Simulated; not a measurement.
# Transmission past a defect: Cr wire of staggered 3-rings, divacancy of Cr and Cr

Aim: how much does this defect scatter, and at which energies?

Program: an electronic-structure code. Level of theory: DFT PBE, plane waves, PAW; relaxation of a wire's period, in the first sound run; inputs show where later runs differ. Results are calculated unless marked as measured.

**1. The starting structure**

The cell holds 6 atoms: 6 Cr. Its edges and angles: a = 9.593 Å, b = 9.219 Å, c = 4.048 Å, α = 90.0°, β = 90.0°, γ = 90.0°. Vacuum lies along a and b. The structure's axis is c.

**2. Relaxing the period**

Band widths follow the bond lengths, so the wire is relaxed first. The atoms and the third cell vector are free; the box across stays fixed as vacuum. Moments are seeded so that a magnetic state can form if it lies lower. A Fermi-Dirac smearing is set since the result may be a metal. The pressure printed is a third of the stress's trace over the whole box, vacuum included; only the stress along the axis is relaxed.

The input, input.yaml:

```yaml
crystal:
  lattice:
    - [9.593, 0.0, 0.0]
    - [0.0, 9.219, 0.0]
    - [0.0, 0.0, 4.0478027373]
  atoms:
    - { symbol: Cr, position: [0.427212551, 0.631175719, 0.0], spin: 4.0 }
    - { symbol: Cr, position: [0.427212551, 0.368803558, 0.0], spin: 4.0 }
    - { symbol: Cr, position: [0.645574898, 0.499989638, 0.0], spin: 4.0 }
    - { symbol: Cr, position: [0.354425102, 0.499989638, 0.5], spin: 4.0 }
    - { symbol: Cr, position: [0.572787449, 0.631175719, 0.5], spin: 4.0 }
    - { symbol: Cr, position: [0.572787449, 0.368803558, 0.5], spin: 4.0 }
magnetization:
  spin_polarized: true
kpoints:
  mp_grid: { grid: [1, 1, 20] }
scf:
  occupations: { method: fermi_dirac, width: 0.05 }
hamiltonian:
  xc: pbe
relax:
  cell: { fix: [a, b, alpha, beta, gamma] }
  max_steps: 60
```

Command:

```sh
> dft run input.yaml --threads 8 --pin off --max-ram 16384MiB --backend cpu --events-out ev --progress --plain --runs-dir out
```

Numbers of over 12 decimals in the logs are rounded to 6 here.

Output:

```text
Engine: dft, aarch64-unknown-linux-gnu
Pseudopotentials: kind: paw
Pseudopotential: Cr, paw, valence charge 14, recommended cutoff 420 eV (normal), Cr.paw
Functional definition: PBE
  parameter kappa = 0.804
  parameter beta = 0.066725
  exchange = pbe_x(kappa = kappa, mu = beta*pi^2/3)
  correlation = pbe_c(beta = beta)
Crystal: 6 atoms, lattice volume = 357.979 Å³
Basis set: ecut = 420 eV, 6967 PW (Γ), exchange–correlation on 144×128×60 points (8 copies of the dense FFT grid, shifted against one another)
Bands: 65, of which v1, the nominal top of the filled ones, is band 42 counted from 1 (41 counted from 0)
Symmetry: 8 space group operations
Space group: Pmma (ITA 51), of the structure as read, at distance tolerance 7.1e-5 Å
Magnetic group: BNS 51.289 (UNI 387), of the structure as read, at distance tolerance 7.1e-5 Å
k-points: 11 of 20
Non-local potential: Cr, projectors of the file, l = 0: 3, l = 1: 2, l = 2: 3, l = 3: 1
PAW form: soft (Blöchl's): semilocal exchange-correlation on the pseudo side does not see the compensation charge
PAW one-centre angular grid: Cr, 590 points (default); XC on 64 Gauss nodes
Initial density: superposition of atomic densities (neutral atoms: chi_scale 0, normalization atom)
Starting moments: Σ|m| = 24 μB on 6 of 6 sites
Initial wavefunctions: pseudopotential atomic-orbital guess
Functional: x = pbe(κ = 0.804, μ = 0.219515), c = pbe(β = 0.066725)
SCF iter   1: F=—  HF=-20252.786513 eV  |F-HF|=—  |Δ(HF+E_count)|=         —  Δρ=4.73e-2 (↑4.73e-2 ↓2.82e-2)  dr2=1.89e1  dr2_m=2.90e0  M=18.639 μB ∫|m|=18.644 μB  β_m=0.30  ethr=3.10e-3  ⟨swp⟩=9.5  Hψ=6610  notcnv=0  defer=2
Mixer restart at iter 1: flushing history
preconditioner: auto → LDOS  [metal: Δε(μ)=0.016 eV  Ē_g=5.349 eV  σ=0.050 eV  W_gap=0.08  n_scr=66 (ndim 8)  ℏωp=11.8 eV  f_vac=0.591  D(μ)=10.73/eV (n_scr^D=78)]
spin=Collinear: LDOS preconditioning applied to the charge; magnetization (m = ρ↑ − ρ↓) channel mixes plain (no charge-response kernel on spin).
SCF iter   2: F=—  HF=-20248.457031 eV  |F-HF|=—  |Δ(HF+E_count)|=    4.33e0  Δρ=2.24e-2 (↑2.24e-2 ↓1.95e-2)  dr2=3.08e0  dr2_m=1.08e0  M=18.987 μB ∫|m|=18.998 μB  β_m=0.40  ethr=3.10e-3  ⟨swp⟩=3.5  Hψ=3284  notcnv=0  defer=110
SCF iter   3: F=—  HF=-20248.672277 eV  |F-HF|=—  |Δ(HF+E_count)|=   2.15e-1  Δρ=1.43e-2 (↑1.43e-2 ↓1.32e-2)  dr2=3.03e-1  dr2_m=5.49e-1  M=18.275 μB ∫|m|=18.297 μB  β_m=0.70  ethr=3.10e-3  ⟨swp⟩=2.2  Hψ=2440  notcnv=0  defer=101
SCF iter   4: F=—  HF=-20249.800805 eV  |F-HF|=—  |Δ(HF+E_count)|=    1.13e0  Δρ=1.29e-2 (↑1.29e-2 ↓1.07e-2)  dr2=1.04e-1  dr2_m=4.29e-1  M=15.986 μB ∫|m|=16.027 μB  β_m=0.82  ethr=3.60e-4  ⟨swp⟩=3.6  Hψ=2903  notcnv=0  defer=94
SCF iter   5: F=—  HF=-20258.512731 eV  |F-HF|=—  |Δ(HF+E_count)|=         —  Δρ=8.71e-2 (↑8.71e-2 ↓7.09e-2)  dr2=1.26e0  dr2_m=2.03e1  M=1.893 μB ∫|m|=2.551 μB  β_m=1.00  ethr=1.24e-4  ⟨swp⟩=3.3  Hψ=3142  notcnv=0  defer=94  κ⁻¹=1.5e-3(r=3)
SCF iter   6: F=—  HF=-20254.620141 eV  |F-HF|=—  |Δ(HF+E_count)|=    3.89e0  Δρ=2.22e-2 (↑1.26e-2 ↓2.22e-2)  dr2=2.04e0  dr2_m=4.52e-1  M=0.440 μB ∫|m|=1.015 μB  β_m=0.85  ethr=5.95e-5  ⟨swp⟩=3.5  Hψ=3945  notcnv=0  defer=109
SCF iter   7: F=—  HF=-20254.377940 eV  |F-HF|=—  |Δ(HF+E_count)|=   2.42e-1  Δρ=2.64e-2 (↑2.50e-2 ↓2.64e-2)  dr2=2.54e-1  dr2_m=2.11e0  M=0.664 μB ∫|m|=0.688 μB  β_m=0.68  ethr=5.95e-5  ⟨swp⟩=3.6  Hψ=3809  notcnv=0  defer=125
SCF iter   8: F=—  HF=-20254.119291 eV  |F-HF|=—  |Δ(HF+E_count)|=   2.59e-1  Δρ=3.28e-3 (↑3.28e-3 ↓2.82e-3)  dr2=2.23e-2  dr2_m=2.13e-2  M=0.276 μB ∫|m|=0.504 μB  β_m=0.84  ethr=5.95e-5  ⟨swp⟩=2.9  Hψ=3456  notcnv=0  defer=119
SCF iter   9: F=—  HF=-20254.151348 eV  |F-HF|=—  |Δ(HF+E_count)|=   3.21e-2  Δρ=1.50e-3 (↑1.25e-3 ↓1.50e-3)  dr2=8.05e-3  dr2_m=4.02e-3  M=0.113 μB ∫|m|=0.396 μB  β_m=0.86  ethr=2.66e-5  ⟨swp⟩=2.1  Hψ=2677  notcnv=0  defer=119
SCF iter  10: F=—  HF=-20254.153515 eV  |F-HF|=—  |Δ(HF+E_count)|=   2.17e-3  Δρ=1.43e-3 (↑1.43e-3 ↓1.26e-3)  dr2=6.16e-4  dr2_m=5.81e-3  M=0.056 μB ∫|m|=0.515 μB  β_m=0.93  ethr=9.58e-6  ⟨swp⟩=2.5  Hψ=2843  notcnv=0  defer=119
SCF iter  11: F=—  HF=-20254.156081 eV  |F-HF|=—  |Δ(HF+E_count)|=   2.57e-3  Δρ=2.08e-3 (↑1.82e-3 ↓2.08e-3)  dr2=5.04e-4  dr2_m=1.24e-2  M=0.034 μB ∫|m|=0.761 μB  β_m=0.93  ethr=7.33e-7  ⟨swp⟩=2.5  Hψ=2377  notcnv=0  defer=119
SCF iter  12: F=-20254.160644 eV  HF=-20254.179699 eV  |F-HF|=1.91e-2  |Δ(HF+E_count)|=   2.36e-2  Δρ=5.32e-3 (↑5.32e-3 ↓4.28e-3)  dr2=1.03e-2  dr2_m=7.49e-2  M=-0.057 μB ∫|m|=2.120 μB  β_m=0.51  ethr=6.00e-7  ⟨swp⟩=3.3  Hψ=3185  notcnv=0  defer=119
SCF iter  13: F=-20254.194856 eV  HF=-20254.219948 eV  |F-HF|=2.51e-2  |Δ(HF+E_count)|=   4.02e-2  Δρ=7.49e-3 (↑7.49e-3 ↓6.71e-3)  dr2=4.90e-3  dr2_m=1.65e-1  M=-0.124 μB ∫|m|=3.825 μB  β_m=0.62  ethr=6.00e-7  ⟨swp⟩=3.3  Hψ=3226  notcnv=0  defer=140
SCF iter  14: F=-20254.245273 eV  HF=-20254.258937 eV  |F-HF|=1.37e-2  |Δ(HF+E_count)|=   3.90e-2  Δρ=5.34e-3 (↑5.34e-3 ↓4.70e-3)  dr2=7.65e-3  dr2_m=8.10e-2  M=-0.306 μB ∫|m|=6.317 μB  β_m=0.98  ethr=6.00e-7  ⟨swp⟩=4.0  Hψ=3713  notcnv=0  defer=144
SCF iter  15: F=-20254.163269 eV  HF=-20254.173439 eV  |F-HF|=1.02e-2  |Δ(HF+E_count)|=   8.55e-2  Δρ=4.50e-3 (↑4.38e-3 ↓4.50e-3)  dr2=2.73e-4  dr2_m=6.46e-2  M=-0.003 μB ∫|m|=1.772 μB  β_m=0.98  ethr=6.00e-7  ⟨swp⟩=4.4  Hψ=3948  notcnv=0  defer=141  recentre
SCF iter  16: F=-20254.211349 eV  HF=-20254.241755 eV  |F-HF|=3.04e-2  |Δ(HF+E_count)|=   6.83e-2  Δρ=7.82e-3 (↑7.63e-3 ↓7.82e-3)  dr2=4.16e-4  dr2_m=1.96e-1  M=-0.110 μB ∫|m|=4.414 μB  β_m=0.98  ethr=3.25e-7  ⟨swp⟩=4.0  Hψ=3694  notcnv=0  defer=149  recentre
SCF iter  17: F=-20254.235374 eV  HF=-20254.333750 eV  |F-HF|=9.84e-2  |Δ(HF+E_count)|=   9.20e-2  Δρ=1.29e-2 (↑1.24e-2 ↓1.29e-2)  dr2=9.16e-3  dr2_m=5.26e-1  M=-0.545 μB ∫|m|=9.239 μB  β_m=0.23  ethr=3.25e-7  ⟨swp⟩=5.0  Hψ=4803  notcnv=0  defer=149
SCF iter  18: F=-20254.258893 eV  HF=-20254.276124 eV  |F-HF|=1.72e-2  |Δ(HF+E_count)|=   5.76e-2  Δρ=5.39e-3 (↑5.17e-3 ↓5.39e-3)  dr2=2.19e-3  dr2_m=9.11e-2  M=-0.513 μB ∫|m|=8.576 μB  β_m=0.54  ethr=3.25e-7  ⟨swp⟩=4.0  Hψ=3749  notcnv=0  defer=155
SCF iter  19: F=-20254.265564 eV  HF=-20254.265810 eV  |F-HF|=2.46e-4  |Δ(HF+E_count)|=   1.03e-2  Δρ=6.98e-4 (↑6.98e-4 ↓6.18e-4)  dr2=4.42e-4  dr2_m=1.36e-3  M=-0.453 μB ∫|m|=7.742 μB  β_m=0.43  ethr=3.25e-7  ⟨swp⟩=4.0  Hψ=3517  notcnv=0  defer=155
[...]
relax step   7: F+E_penalty+E_count = -20255.00471194 eV  Δ(F+E_penalty+E_count) = -2.420e-4 eV  max|allowed force component| = 6.378e-4 eV/Å  Δτ_max = 0.0027 Å  P = +0.042 GPa  Ω = 329.275 Å³  energy of the carried Pulay correction = +2.512e-3 eV  fix = [a, b, alpha, beta, gamma]  reactions: a +0.066, b +0.062 GPa  (9 SCF iters, dr2 threshold 4.16e-8 eV, accepted)
Basis set: ecut = 420 eV, 6451 PW (Γ), exchange–correlation on 144×128×50 points (8 copies of the dense FFT grid, shifted against one another)
Initial wavefunctions: pseudopotential atomic-orbital guess (no wavefunctions were taken with the density)
iter 1 solved again at ethr=5.64e-6 eV; its pass at ethr=3.10e-3 eV (dr2=4.73e-3 eV) is discarded
SCF iter   1: F=—  HF=-20255.001716 eV  |F-HF|=—  |Δ(HF+E_count)|=         —  Δρ=5.88e-5 (↑5.88e-5 ↓5.88e-5)  dr2=4.82e-5  dr2_m=5.74e-11  M=-0.000 μB ∫|m|=0.000 μB  β_m=0.65  ethr=5.64e-6  ⟨swp⟩=3.2  Hψ=9554  notcnv=0
eigensolver tolerance schedule: the retry pair's looser diagonalisation over-reported the residual by 97.14 of it (diagonalisation noise at 0.21 of the residual, at the tolerance the schedule requests for it); recorded, not acted on — ethr = c·dr2/N_el stays at c = 1.0e-1
preconditioner: auto → LDOS  [metal: Δε(μ)=0.084 eV  Ē_g=4.247 eV  σ=0.050 eV  W_gap=0.37  n_scr=16 (ndim 8)  ℏωp=12.3 eV  f_vac=0.622  D(μ)=6.10/eV (n_scr^D=30)]
spin=Collinear: LDOS preconditioning applied to the charge; magnetization (m = ρ↑ − ρ↓) channel mixes plain (no charge-response kernel on spin).
SCF iter   2: F=—  HF=-20255.001727 eV  |F-HF|=—  |Δ(HF+E_count)|=   1.04e-5  Δρ=2.73e-5 (↑2.73e-5 ↓2.72e-5)  dr2=1.25e-5  dr2_m=2.56e-11  M=-0.000 μB ∫|m|=0.000 μB  β_m=0.60  ethr=5.74e-8  ⟨swp⟩=2.0  Hψ=1814  notcnv=0
SCF iter   3: F=—  HF=-20255.001730 eV  |F-HF|=—  |Δ(HF+E_count)|=   3.04e-6  Δρ=7.24e-6 (↑7.23e-6 ↓7.24e-6)  dr2=8.36e-7  dr2_m=2.38e-11  M=-0.000 μB ∫|m|=0.000 μB  β_m=0.63  ethr=1.49e-8  ⟨swp⟩=1.3  Hψ=1438  notcnv=0
SCF iter   4: F=—  HF=-20255.001730 eV  |F-HF|=—  |Δ(HF+E_count)|=   5.14e-7  Δρ=4.04e-6 (↑4.04e-6 ↓4.03e-6)  dr2=2.63e-7  dr2_m=1.66e-11  M=-0.000 μB ∫|m|=0.000 μB  β_m=0.62  ethr=9.95e-10  ⟨swp⟩=2.8  Hψ=2584  notcnv=0
SCF iter   5: F=—  HF=-20255.001730 eV  |F-HF|=—  |Δ(HF+E_count)|=   8.65e-8  Δρ=6.23e-7 (↑6.13e-7 ↓6.23e-7)  dr2=1.78e-8  dr2_m=1.00e-11  M=-0.000 μB ∫|m|=0.000 μB  β_m=0.69  ethr=3.13e-10  ⟨swp⟩=2.0  Hψ=1830  notcnv=0
SCF iter   6: F=—  HF=-20255.001730 eV  |F-HF|=—  |Δ(HF+E_count)|=   1.42e-9  Δρ=4.45e-7 (↑4.45e-7 ↓4.27e-7)  dr2=7.86e-9  dr2_m=6.42e-12  M=-0.000 μB ∫|m|=0.000 μB  β_m=0.54  ethr=2.11e-11  ⟨swp⟩=2.5  Hψ=1942  notcnv=0
SCF iter   7: F=—  HF=-20255.001730 eV  |F-HF|=—  |Δ(HF+E_count)|=  2.36e-10  Δρ=2.17e-7 (↑2.17e-7 ↓2.08e-7)  dr2=1.43e-9  dr2_m=5.27e-12  M=-0.000 μB ∫|m|=0.000 μB  β_m=0.47  ethr=9.36e-12  ⟨swp⟩=2.0  Hψ=1734  notcnv=0
SCF iter   8: F=—  HF=-20255.001730 eV  |F-HF|=—  |Δ(HF+E_count)|=   1.63e-9  Δρ=7.27e-8 (↑7.27e-8 ↓5.94e-8)  dr2=6.10e-11  dr2_m=4.24e-12  M=-0.000 μB ∫|m|=0.000 μB  β_m=0.69  ethr=1.70e-12  ⟨swp⟩=2.2  Hψ=1852  notcnv=0
SCF iter   9: F=—  HF=-20255.001730 eV  |F-HF|=—  |Δ(HF+E_count)|=  7.28e-11  Δρ=4.64e-8 (↑2.06e-8 ↓4.64e-8)  dr2=3.45e-12  dr2_m=2.77e-12  M=-0.000 μB ∫|m|=0.000 μB  β_m=0.79  ethr=1.00e-12  ⟨swp⟩=1.5  Hψ=1440  notcnv=0
SCF iter  10: F=-20255.001730 eV  HF=-20255.001730 eV  |F-HF|=7.28e-12  |Δ(HF+E_count)|=  3.64e-12  Δρ=2.14e-8 (↑2.14e-8 ↓1.18e-8)  dr2=3.51e-12  dr2_m=1.32e-13  M=-0.000 μB ∫|m|=0.000 μB  ethr=1.00e-12  ⟨swp⟩=3.0  Hψ=3585  notcnv=0
the starting moments were not kept: the SCF closed with an absolute magnetisation of 8.4e-6 μB, where they sum to 24 μB in size (6 sites). That is at most 0.1 of that sum. Measured as dr2_m measures the in/out step, that magnetisation stands 1.1e-11 eV from none, at or under the dr2_threshold of 6.0e-11 eV: it is no larger than a step whose dr2_m would equal this threshold.
SCF 8 converged in 10 iterations: F = -20255.001730 eV  dr2 = 3.51e-12
relax step   8: F+E_penalty+E_count = -20255.00173044 eV  Δ(F+E_penalty+E_count) = +2.982e-3 eV  max|allowed force component| = 1.751e-3 eV/Å  Δτ_max = 0.0000 Å  P = +0.050 GPa  Ω = 329.275 Å³  fix = [a, b, alpha, beta, gamma]  reactions: a +0.074, b +0.068 GPa  stress off target by 7.96e-3 GPa on what of the cell is left free  SCF on the basis re-selected at this cell (its energy is not comparable with the rows above)  (10 SCF iters)
basis re-selected at this cell: Δ(F+E_penalty+E_count) = +2.982e-3 eV, ΔP = +0.008 GPa vs the last step (what re-selecting the basis moved, of the pressure what is left beyond the Pulay correction that the steps carried, after the strain that the cell walked since its last selection, with what the two solves' SCF thresholds leave and, on support functions, any second-order correction that the steps lacked; it is no measure of the basis error at this ecutwfc). The dense FFT grid was sized anew with the basis: this SCF ran on 72×64×25 points, the steps before it on 72×64×30, so part of this shift can come from that change (see relax.cell in the input reference). [rest of the remark cut]
SCF converged after 10 iterations
Magnetization: -0.0000 μB (42.0000 up, 42.0000 down)
Absolute magnetization: 0.0000 μB (∫|ρ↑−ρ↓|, with the PAW one-centre terms)
Spin contamination: 0.0000 ħ² per cell (⟨S²⟩ above its minimum at these occupations)
Per-site moments (μB) at R_I (Å): [(8.912774634625813e-7, 0.951725), (8.91277463539978e-7, 0.951725), (-1.8131411197050268e-6, 0.951821), (-1.8131411197360581e-6, 0.951821), (8.912774634543539e-7, 0.951725), (8.912774635325476e-7, 0.951725)]
Free energy (F): -20255.001730 eV
Harris-Foulkes:  -20255.001730 eV  (|F-HF|=7.28e-12)
Internal energy: -20254.952368 eV  (E = F + TS)
E sigma→0 (E₀):  -20254.977049 eV
Entropy (-TS):   -0.049363 eV (-8.227 meV/atom)
Fermi energy:    1.018266 eV
--- Per-component energies (eV) ---
  E_band       = -2368.231077
  E_kinetic    = 2066.967250
  E_local      = -35844.057205  (includes V_loc(G=0)·N_el)
  E_nonlocal   = 495.518945
  E_hartree    = 16720.378775
  E_xc         = -830.292504
  E_vxc        = -1058.326390  (∫ρ·V_xc dr)
  E_paw        = -7187.952894  (= ΣΔE_a)
  E_vpaw       = -1469.093212  (= ΣTr[D̂ρ^β])
  E_aug_tail   = 0.002051  (compensation charges beyond the density's cutoff)
  E_ewald      = 4324.483214
  E_smearing   = -0.049363  (= −TS)
  E_closure    = -0.000000  (closes the sum)
  Σ components = -20255.001730   (vs F -20255.001730, Δ=0.00e0)
--- Forces (eV/Å), atoms counted from 1 ---
  atom   1  Cr    -0.00056268     0.00137239     0.00000000
  atom   2  Cr    -0.00056268    -0.00137239    -0.00000000
  atom   3  Cr     0.00175097     0.00000000     0.00000000
  atom   4  Cr    -0.00175097    -0.00000000    -0.00000000
  atom   5  Cr     0.00056268     0.00137239     0.00000000
  atom   6  Cr     0.00056268    -0.00137239    -0.00000000
  max |Σ_I F_I| component: 2.17e-19 eV/Å
--- Stress (GPa, compression-positive) ---
        0.074065      -0.000000      -0.000000
       -0.000000       0.067625       0.000000
       -0.000000       0.000000       0.007965
  P = ⅓ Tr σ = 0.0499 GPa (0.499 kbar)
--- Relaxed structure (7 steps of the walk, 6 accepted, 1 SCFs on fresh bases) ---
  F+E_penalty+E_count = -20255.00173044 eV   max|allowed force component| = 1.751e-3 eV/Å   (the final SCF, on the basis selected at the relaxed cell)
  cell:  # Å, volume = 329.2754 Å³
    - [9.593, 0.0, 0.0]
    - [0.0, 9.219, 0.0]
    - [0.0, 0.0, 3.723240]
  atoms:
    - { symbol: Cr, position: [0.428962, 0.627903, 0.0] }
    - { symbol: Cr, position: [0.428962, 0.372076, 0.0] }
    - { symbol: Cr, position: [0.642356, 0.499990, 0.0] }
    - { symbol: Cr, position: [0.357644, 0.499990, 0.5] }
    - { symbol: Cr, position: [0.571038, 0.627903, 0.5] }
    - { symbol: Cr, position: [0.571038, 0.372076, 0.5] }
```

Run time: 54 s. Hardware: 8 threads of Arm Neoverse V2, shared host; peak memory 1.4 GiB; 6.8 min of CPU time.

Relaxation path:

```
step  energy less that of the first step (eV)  largest force component (eV/Å)  pressure (GPa)  volume (Å³)
   1                                   0.0000                          1.2455           -3.10       357.98
   2                                  -0.4657                          1.0150           -2.37       348.61
   3                                  -0.4611                          1.7339            3.06       331.09
   4                                  -0.6852                          0.1952           -0.70       340.06
   5                                  -0.7328                          0.0365           -0.16       332.66
   6                                  -0.7384                          0.0258            0.02       328.61
   7                                  -0.7386                          0.0006            0.04       329.28
  8*                                  -0.7356                          0.0018            0.05       329.28
```

Relaxation steps marked * repeat the geometry before them on a plane-wave basis chosen anew for their cell, so energy and pressure can jump there. Relaxation step 3 was tried and not accepted.

The run keeps the 8 symmetry operations that it works with, so distortions that break them were not tested.

```
cell as run  before  after  change
      c (Å)   4.048  3.723  -8.0 %
```

The atoms that moved most (Å, along periodic axes as changes of fractional coordinates times the final cell, across vacuum about the mean position):

| atom | dx | dy | dz | length |
| --- | --- | --- | --- | --- |
| Cr5 | -0.017 | -0.030 | 0.000 | 0.035 |
| Cr1 | 0.017 | -0.030 | 0.000 | 0.035 |
| Cr6 | -0.017 | 0.030 | 0.000 | 0.035 |
| Cr2 | 0.017 | 0.030 | 0.000 | 0.035 |
| Cr4 | 0.031 | 0.000 | 0.000 | 0.031 |
| Cr3 | -0.031 | 0.000 | 0.000 | 0.031 |

Final coordinates:

```xyz
6
Lattice="9.5930 0.0000 0.0000 0.0000 9.2190 0.0000 0.0000 0.0000 3.7232" Properties=species:S:1:pos:R:3
Cr    4.1150    5.7886    0.0000
Cr    4.1150    3.4302    0.0000
Cr    6.1621    4.6094    0.0000
Cr    3.4309    4.6094    1.8616
Cr    5.4780    5.7886    1.8616
Cr    5.4780    3.4302    1.8616
```

Numbers from this step:

| Quantity | Value |
| --- | --- |
| energy at zero smearing | -20254.9770 eV |
| cell length along the wire | 3.723 Å |

The cell's length comes to 3.723 Å with no moment.

[end of part 1 of 4]

[Logs are printed without paths, hosts, clocks, repeated set-up lines and the standing remarks that a program may print on its own settings, such as how far it seeks lower states.]

[Hosts, paths, dates, database ids (printed as entryN), source tags and the programs' standing remarks are cut or masked in the printed files.]
